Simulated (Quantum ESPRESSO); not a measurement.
# H on fcc sites of Al(111), stepped through the coverage, part 3 of 8

Wanted: a table for H on fcc sites of Al(111) against the coverage, and what can be fitted to it.

Quantum ESPRESSO 7.5; plane-wave DFT, PBE, GBRV ultrasoft pseudopotentials.

So far. Step 2 (Relaxing cell and ions of the reference):  The last row is no step: it is a fresh SCF in the final cell with a new plane-wave basis, +0 meV from the row before. Step 4 (Relaxation with pw.x of the reference): The relaxation lowers the energy by 1 meV an atom.

## Step 5: Relaxation with pw.x, 0 ML

What the set-up leaves free in this member is relaxed.

System of this step: Al(111), 3 layers, 1 sites a cell. The cell holds 3 atoms: 3 Al. Its edges and angles: a = 2.856 Å, b = 2.856 Å, c = 18.628 Å, α = 90.0°, β = 90.0°, γ = 60.0°. It derives from Al. Vacuum lies along c.

m0.relax.in reads:

```
&control
  prefix = 'm0.relax'
  outdir = './out'
  pseudo_dir = './pseudo'
  nstep = 70
  forc_conv_thr = 0.0015
  calculation = 'relax'
/
&system
  ibrav = 0
  nat = 3
  ntyp = 1
  ecutwfc = 40
  ecutrho = 200
  occupations = 'smearing'
  smearing = 'mv'
  degauss = 0.02
/
&electrons
  conv_thr = 1e-07
  mixing_beta = 0.3
  electron_maxstep = 120
  mixing_mode = 'local-TF'
/
&ions
/
ATOMIC_SPECIES
  Al  26.9815  al_pbe_v1.uspp.F.UPF
CELL_PARAMETERS angstrom
  2.85639291368519 0.00000000000000 0.00000000000000
  1.42819645684260 2.47370882644123 0.00000000000000
  0.00000000000000 0.00000000000000 18.62834524920054
ATOMIC_POSITIONS crystal
  Al  0.333333333300 0.333333333300 0.374801813225
  Al  0.666666666700 0.666666666700 0.500000000000 0 0 0
  Al  0.000000000000 0.000000000000 0.625198186775
K_POINTS automatic
  9 9 1 0 0 0
```

The run is started by

```bash
OMP_NUM_THREADS=1 mpirun -n 4 pw.x -nk 4 -in m0.relax.in > m0.relax.out
```

Log:

```text
[banner, memory and clock lines left out]
Program PWSCF v.7.5 starts

          URL

     Message from routine setup:
     using ibrav=0 with symmetry is DISCOURAGED, use correct ibrav instead

     G-vector sticks info

     bravais-lattice index     =            0
     lattice parameter (alat)  =       5.3978  a.u.
     unit-cell volume          =     888.2545 (a.u.)^3
     number of atoms/cell      =            3
     number of atomic types    =            1
     number of electrons       =         9.00
     number of Kohn-Sham states=            9
     kinetic-energy cutoff     =      40.0000  Ry
     charge density cutoff     =     200.0000  Ry
     scf convergence threshold =      1.0E-07
     mixing beta               =       0.3000
     number of iterations used =            8  local-TF  mixing
     energy convergence thresh.=      1.0E-04
     force convergence thresh. =      1.5E-03
     Exchange-correlation= SLA  PW   PBE  PBE
                           (   1   4   3   4   0   0   0)
     nstep                     =           70

     celldm(1)=   5.397800  celldm(2)=   0.000000  celldm(3)=   0.000000
     celldm(4)=   0.000000  celldm(5)=   0.000000  celldm(6)=   0.000000

     crystal axes: (cart. coord. in units of alat)
               a(1) = (   1.000000   0.000000   0.000000 )
               a(2) = (   0.500000   0.866025   0.000000 )
               a(3) = (   0.000000   0.000000   6.521633 )

     reciprocal axes: (cart. coord. in units 2 pi/alat)
               b(1) = (  1.000000 -0.577350  0.000000 )
               b(2) = (  0.000000  1.154701  0.000000 )
               b(3) = (  0.000000  0.000000  0.153336 )

     PseudoPot. # 1 for Al read from file:
     ./pseudo/al_pbe_v1.uspp.F.UPF
     Pseudo is Ultrasoft + core correction, Zval =  3.0
     Generated by new atomic code, or converted to UPF format
     Using radial grid of  893 points,  3 beta functions with:
                l(1) =   0
                l(2) =   1
                l(3) =   2
     Q(r) pseudized with  8 coefficients,  rinner =    0.900   0.900   0.900
                                                       0.900   0.900

     atomic species   valence    mass     pseudopotential
     Al                3.00    26.98150     Al( 1.00)

     12 Sym. Ops., with inversion, found ( 6 have fractional translation)

   Cartesian axes

     site n.     atom                  positions (alat units)
         1        Al     tau(   1) = (   0.5000000   0.2886751   2.4443197  )
         2        Al     tau(   2) = (   1.0000000   0.5773503   3.2608163  )
         3        Al     tau(   3) = (   0.0000000   0.0000000   4.0773129  )

     number of k points=    12  Marzari-Vanderbilt smearing, width (Ry)=  0.0200
                       cart. coord. in units 2pi/alat
        k(    1) = (   0.0000000   0.0000000   0.0000000), wk =   0.0246914
        k(    2) = (   0.0000000   0.1283001   0.0000000), wk =   0.1481481
        k(    3) = (   0.0000000   0.2566001   0.0000000), wk =   0.1481481
        k(    4) = (   0.0000000   0.3849002   0.0000000), wk =   0.1481481
        k(    5) = (   0.0000000   0.5132002   0.0000000), wk =   0.1481481
        k(    6) = (   0.1111111   0.1924501   0.0000000), wk =   0.1481481
        k(    7) = (   0.1111111   0.3207501   0.0000000), wk =   0.2962963
        k(    8) = (   0.1111111   0.4490502   0.0000000), wk =   0.2962963
        k(    9) = (   0.1111111  -0.5773503   0.0000000), wk =   0.1481481
        k(   10) = (   0.2222222   0.3849002   0.0000000), wk =   0.1481481
        k(   11) = (   0.2222222  -0.6415003   0.0000000), wk =   0.2962963
        k(   12) = (   0.3333333  -0.5773503   0.0000000), wk =   0.0493827

     Dense  grid:    42255 G-vectors     FFT dimensions: (  27,  27, 160)

     Smooth grid:    30321 G-vectors     FFT dimensions: (  24,  24, 144)

     Initial potential from superposition of free atoms

     starting charge       8.9926, renormalised to       9.0000

     negative rho (up, down):  8.861E-05 0.000E+00
     Starting wfcs are   12 randomized atomic wfcs

     per-process dynamical memory:    29.0 Mb

     Self-consistent Calculation

     iteration #  1     ecut=    40.00 Ry     beta= 0.30
     Davidson diagonalization with overlap
     ethr =  1.00E-02,  avg # of iterations =  3.8

     negative rho (up, down):  2.512E-06 0.000E+00

     total energy              =     -20.08856582 Ry
     estimated scf accuracy    <       0.19142595 Ry

     iteration #  2     ecut=    40.00 Ry     beta= 0.30
     Davidson diagonalization with overlap
     ethr =  2.13E-03,  avg # of iterations =  1.0

     negative rho (up, down):  3.738E-04 0.000E+00

     total energy              =     -20.05371997 Ry
     estimated scf accuracy    <       0.13213795 Ry

     iteration #  3     ecut=    40.00 Ry     beta= 0.30
     Davidson diagonalization with overlap
     ethr =  1.47E-03,  avg # of iterations =  2.4

     total energy              =     -20.06894642 Ry
     estimated scf accuracy    <       0.01165647 Ry

     iteration #  4     ecut=    40.00 Ry     beta= 0.30
     Davidson diagonalization with overlap
     ethr =  1.30E-04,  avg # of iterations =  3.1

     negative rho (up, down):  5.515E-05 0.000E+00

     total energy              =     -20.06793810 Ry
     estimated scf accuracy    <       0.02277790 Ry

     iteration #  5     ecut=    40.00 Ry     beta= 0.30
     Davidson diagonalization with overlap
     ethr =  1.30E-04,  avg # of iterations =  1.6

     total energy              =     -20.06937235 Ry
     estimated scf accuracy    <       0.00580922 Ry

     iteration #  6     ecut=    40.00 Ry     beta= 0.30
     Davidson diagonalization with overlap
     ethr =  6.45E-05,  avg # of iterations =  1.2

     negative rho (up, down):  4.258E-06 0.000E+00

     total energy              =     -20.06787246 Ry
     estimated scf accuracy    <       0.00520290 Ry

     iteration #  7     ecut=    40.00 Ry     beta= 0.30
     Davidson diagonalization with overlap
     ethr =  5.78E-05,  avg # of iterations =  1.8

     negative rho (up, down):  9.574E-08 0.000E+00

     total energy              =     -20.06779664 Ry
     estimated scf accuracy    <       0.00161807 Ry

     iteration #  8     ecut=    40.00 Ry     beta= 0.30
     Davidson diagonalization with overlap
     ethr =  1.80E-05,  avg # of iterations =  4.1

     negative rho (up, down):  3.494E-03 0.000E+00

     total energy              =     -20.06763918 Ry
     estimated scf accuracy    <       0.00147981 Ry

     iteration #  9     ecut=    40.00 Ry     beta= 0.30
[...]
internal energy E=F+TS    =     -20.06615285 Ry

     The total energy is F=E-TS. E is the sum of the following terms:
     one-electron contribution =     -83.62539823 Ry
     hartree contribution      =      43.89939320 Ry
     xc contribution           =     -12.71194015 Ry
     ewald contribution        =      32.37179232 Ry

     convergence has been achieved in   9 iterations

     negative rho (up, down):  1.198E-04 0.000E+00

     Forces acting on atoms (cartesian axes, Ry/au):

     atom    1 type  1   force =     0.00000000    0.00000000   -0.00167767
     atom    2 type  1   force =     0.00000000   -0.00000000    0.00000000
     atom    3 type  1   force =     0.00000000    0.00000000    0.00167767

     Total force =     0.002373     Total SCF correction =     0.000005
     Energy error            =      8.8E-05 Ry
     Gradient error          =      1.7E-03 Ry/Bohr

     number of scf cycles    =   7
     number of bfgs steps    =   6

     energy             old  =     -20.0681070828 Ry
     energy             new  =     -20.0681952668 Ry

     CASE: energy            _new < energy            _old

     new trust radius        =       0.0320619437 bohr
     new conv_thr            =       0.0000000010 Ry

ATOMIC_POSITIONS (crystal)
Al               0.3333333333        0.3333333333        0.3722002955
Al               0.6666666667        0.6666666667        0.5000000000    0   0   0
Al              -0.0000000000        0.0000000000        0.6277997045

     XML data file
     NEW-OLD atomic charge density approx. for the potential

     negative rho (up, down):  1.529E-04 0.000E+00

     per-process dynamical memory:    41.7 Mb

     Self-consistent Calculation

     iteration #  1     ecut=    40.00 Ry     beta= 0.30
     Davidson diagonalization with overlap
     ethr =  1.00E-06,  avg # of iterations =  4.5

     negative rho (up, down):  1.412E-04 0.000E+00

     total energy              =     -20.06827888 Ry
     estimated scf accuracy    <       0.00024718 Ry

     iteration #  2     ecut=    40.00 Ry     beta= 0.30
     Davidson diagonalization with overlap
     ethr =  2.75E-06,  avg # of iterations =  1.0

     negative rho (up, down):  1.222E-04 0.000E+00

     total energy              =     -20.06825027 Ry
     estimated scf accuracy    <       0.00012968 Ry

     iteration #  3     ecut=    40.00 Ry     beta= 0.30
     Davidson diagonalization with overlap
     ethr =  1.44E-06,  avg # of iterations =  1.3

     negative rho (up, down):  1.246E-04 0.000E+00

     total energy              =     -20.06826552 Ry
     estimated scf accuracy    <       0.00000143 Ry

     iteration #  4     ecut=    40.00 Ry     beta= 0.30
     Davidson diagonalization with overlap
     ethr =  1.59E-08,  avg # of iterations =  1.8

     negative rho (up, down):  1.212E-04 0.000E+00

     total energy              =     -20.06826570 Ry
     estimated scf accuracy    <       0.00000242 Ry

     iteration #  5     ecut=    40.00 Ry     beta= 0.30
     Davidson diagonalization with overlap
     ethr =  1.59E-08,  avg # of iterations =  1.3

     negative rho (up, down):  1.200E-04 0.000E+00

     total energy              =     -20.06826595 Ry
     estimated scf accuracy    <       0.00000002 Ry

     iteration #  6     ecut=    40.00 Ry     beta= 0.30
     Davidson diagonalization with overlap
     ethr =  1.73E-10,  avg # of iterations =  3.1

     negative rho (up, down):  1.186E-04 0.000E+00

     total energy              =     -20.06826595 Ry
     estimated scf accuracy    <       0.00000008 Ry

     iteration #  7     ecut=    40.00 Ry     beta= 0.30
     Davidson diagonalization with overlap
     ethr =  1.73E-10,  avg # of iterations =  1.9

     negative rho (up, down):  1.182E-04 0.000E+00

     total energy              =     -20.06826597 Ry
     estimated scf accuracy    <          2.0E-09 Ry

     iteration #  8     ecut=    40.00 Ry     beta= 0.30
     Davidson diagonalization with overlap
     ethr =  2.27E-11,  avg # of iterations =  2.5

     negative rho (up, down):  1.159E-04 0.000E+00

     total energy              =     -20.06826596 Ry
     estimated scf accuracy    <       0.00000004 Ry

     iteration #  9     ecut=    40.00 Ry     beta= 0.30
     Davidson diagonalization with overlap
     ethr =  2.27E-11,  avg # of iterations =  2.2

     negative rho (up, down):  1.152E-04 0.000E+00

     End of self-consistent calculation

          k = 0.0000 0.0000 0.0000 (  3875 PWs)   bands (ev):

    -9.8699  -8.2211  -5.6936  -2.5533   0.8787   3.4761   4.2110   5.8591
     5.8757

          k = 0.0000 0.1283 0.0000 (  3843 PWs)   bands (ev):

    -9.5720  -7.9252  -5.3993  -2.2700   1.1587   3.7614   4.5097   6.1302
     6.1648

          k = 0.0000 0.2566 0.0000 (  3815 PWs)   bands (ev):

    -8.6814  -7.0410  -4.5223  -1.4231   1.9631   4.0967   4.7790   5.4202
     5.7109

          k = 0.0000 0.3849 0.0000 (  3792 PWs)   bands (ev):

    -7.2081  -5.5802  -3.0876  -0.0860   0.6245   2.1250   3.5103   4.4876
     6.1467

          k = 0.0000 0.5132 0.0000 (  3754 PWs)   bands (ev):

    -5.1713  -3.5757  -2.6323  -1.2326  -0.6883   1.4928   2.0167   4.3765
     5.5347

          k = 0.1111 0.1925 0.0000 (  3823 PWs)   bands (ev):

    -8.9777  -7.3351  -4.8136  -1.7046   1.7080   4.3017   5.0988   6.2153
     6.3830

          k = 0.1111 0.3208 0.0000 (  3795 PWs)   bands (ev):

    -7.7957  -6.1624  -3.6552  -0.5850   2.2919   3.0346   4.0820   4.9324
     5.5405

          k = 0.1111 0.4491 0.0000 (  3779 PWs)   bands (ev):

    -6.0400  -4.4252  -2.0099  -0.8153   0.7380   1.1658   3.0929   4.0378
     4.7103

          k = 0.1111-0.5774 0.0000 (  3782 PWs)   bands (ev):

    -3.7683  -3.7086  -2.4015  -1.8628   0.3061   0.5105   3.2822   3.3613
     3.9748

          k = 0.2222 0.3849 0.0000 (  3787 PWs)   bands (ev):

    -6.3310  -4.7119  -2.2434   0.6775   1.4212   1.4776   2.6768   3.1975
     4.5061

          k = 0.2222-0.6415 0.0000 (  3782 PWs)   bands (ev):

    -4.3072  -2.7260  -1.7883  -0.4308   0.0622   0.8250   2.2196   2.6964
     2.9520

          k = 0.3333-0.5774 0.0000 (  3762 PWs)   bands (ev):

    -2.0716  -2.0716  -1.9821  -0.9508  -0.2096  -0.2096   2.1268   2.1268
     2.4570

     the Fermi energy is     0.7044 ev

!    total energy              =     -20.06826597 Ry
     estimated scf accuracy    <          3.4E-10 Ry
     smearing contrib. (-TS)   =      -0.00190098 Ry
     internal energy E=F+TS    =     -20.06636499 Ry

     The total energy is F=E-TS. E is the sum of the following terms:
     one-electron contribution =     -82.93695076 Ry
     hartree contribution      =      43.55685589 Ry
     xc contribution           =     -12.70488114 Ry
     ewald contribution        =      32.01861102 Ry

     convergence has been achieved in   9 iterations

     negative rho (up, down):  1.152E-04 0.000E+00

     Forces acting on atoms (cartesian axes, Ry/au):

     atom    1 type  1   force =    -0.00000000    0.00000000   -0.00052520
     atom    2 type  1   force =     0.00000000    0.00000000    0.00000000
     atom    3 type  1   force =     0.00000000    0.00000000    0.00052520

     Total force =     0.000743     Total SCF correction =     0.000019
     Energy error            =      7.1E-05 Ry
     Gradient error          =      5.3E-04 Ry/Bohr

     bfgs converged in   8 scf cycles and   7 bfgs steps
     (criteria: energy <  1.0E-04 Ry, force <  1.5E-03 Ry/Bohr)

     End of BFGS Geometry Optimization

     Final energy             =     -20.0682659693 Ry

     File ./out/m0.relax.bfgs deleted, as requested
Begin final coordinates

ATOMIC_POSITIONS (crystal)
Al               0.3333333333        0.3333333333        0.3722002955
Al               0.6666666667        0.6666666667        0.5000000000    0   0   0
Al              -0.0000000000        0.0000000000        0.6277997045
End final coordinates

     XML data file, charge density, pseudopotentials, collected wavefunctions

                                        0.00s GPU  (     555 calls)
```

It took 28 s on 4 MPI ranks of Arm Neoverse V1, shared host; peak memory 0.31 GiB; 1.9 min of CPU time.

Step by step:

```
step  energy less that of the first step (eV)  largest force (eV/Å)
   1                                   0.0000                0.0987
   2                                  -0.0004                0.0947
   3                                  -0.0008                0.0911
   4                                  -0.0014                0.0851
   5                                  -0.0022                0.0761
   6                                  -0.0033                0.0628
   7                                  -0.0045                0.0431
   8                                  -0.0054                0.0135
```

The atoms that moved most (Å):

```
atom     dx     dy      dz  length
 Al1  0.000  0.000  -0.048   0.048
 Al3  0.000  0.000   0.048   0.048
```

Final coordinates:

```
CELL_PARAMETERS angstrom
2.85639 0.00000 0.00000
1.42820 2.47371 0.00000
0.00000 0.00000 18.62835
ATOMIC_POSITIONS crystal
Al 0.33333 0.33333 0.37220
Al 0.66667 0.66667 0.50000
Al 0.00000 0.00000 0.62780
```

The relaxation lowers the energy by 2 meV an atom. On the free atoms the largest force ends at 0.014 eV/Å.

This step gave:

| Quantity | Value |
| --- | --- |
| free energy | -273.0427 eV |
| Fermi energy | 0.7044 eV |

(Part 3 of 8 ends here.)

[Logs are printed without paths, hosts, clocks, repeated set-up lines and the standing remarks that a program may print on its own settings, such as how far it seeks lower states.]

[Hosts, paths, dates, database ids (printed as entryN), source tags and the programs' standing remarks are cut or masked in the printed files.]

[Maps of the electrostatic potential energy from the unnamed code leave out the sawtooth potential of an applied field or a dipole correction, so their vacuum need not be flat; planar profiles and work functions include it.]
